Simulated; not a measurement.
Records of electronic-structure calculations.

## Convergence of a linear-scaling basis for random alloy of the diamond Si-C (dilute carbon) line, x = 0.0781 (64 atoms)

The cell holds 64 atoms: 59 Si and 5 C. Cell: a = 10.642 Å, b = 10.642 Å, c = 10.642 Å, α = 90.0°, β = 90.0°, γ = 90.0°. It derives from Si (diamond Si-C (dilute carbon)) and C, repeated 2×2×2. diamond Si-C (dilute carbon): 64 atoms, 5 of 64 Si sites given to C at random, cell and internal coordinates interpolated linearly between the end members (Vegard's rule); not relaxed, displaced by a Gaussian of 0.02 A. Lattice constants are starting values near those of PBE.

- method: Kohn-Sham DFT, PBE, PAW (set soft_2), plane waves (and 3 further levels or steps)
- program: unnamed code
- settings of one run: cutoff 420 eV, 1×1×1 k-mesh, fixed occupations, threads 4, repeats 1×1×1, PAW set soft 2
- cost: 12 runs, 9.6 min in all on 4 threads of Arm Neoverse V1, shared host (the runs of this entry)
- notes: One k-point samples the zone, so gaps and level spacings can miss the band edges. The geometry was built by rule, was displaced at random and isn’t relaxed at this level: its force components are 0.93 eV/Å r.m.s. The host structure and its lattice constant were typed by rule, without a check against the phase diagram.
- free energy per atom: -605.3575 eV/atom
- density: 2.366 g/cm³
- pressure: 3.236 GPa
- r.m.s. force component: 0.9296 eV/Å
- spacing of highest filled and lowest empty level: 0.2991 eV
- wall time of the 11 DFT runs: 9.6 min

Against plane waves at 750 eV, the forces differ by 0.073 meV/Å (0.0078 %) with support functions medium, and by 0.011 meV/Å in the closest run (support functions high). At 64 atoms the fastest of the runs at a preset level, support functions low, takes 3.5 times the time of plane waves, in 10 SCF cycles against 9.

[Hosts, paths, dates, database ids (printed as entryN), source tags and the programs' standing remarks are cut or masked in the printed files.]
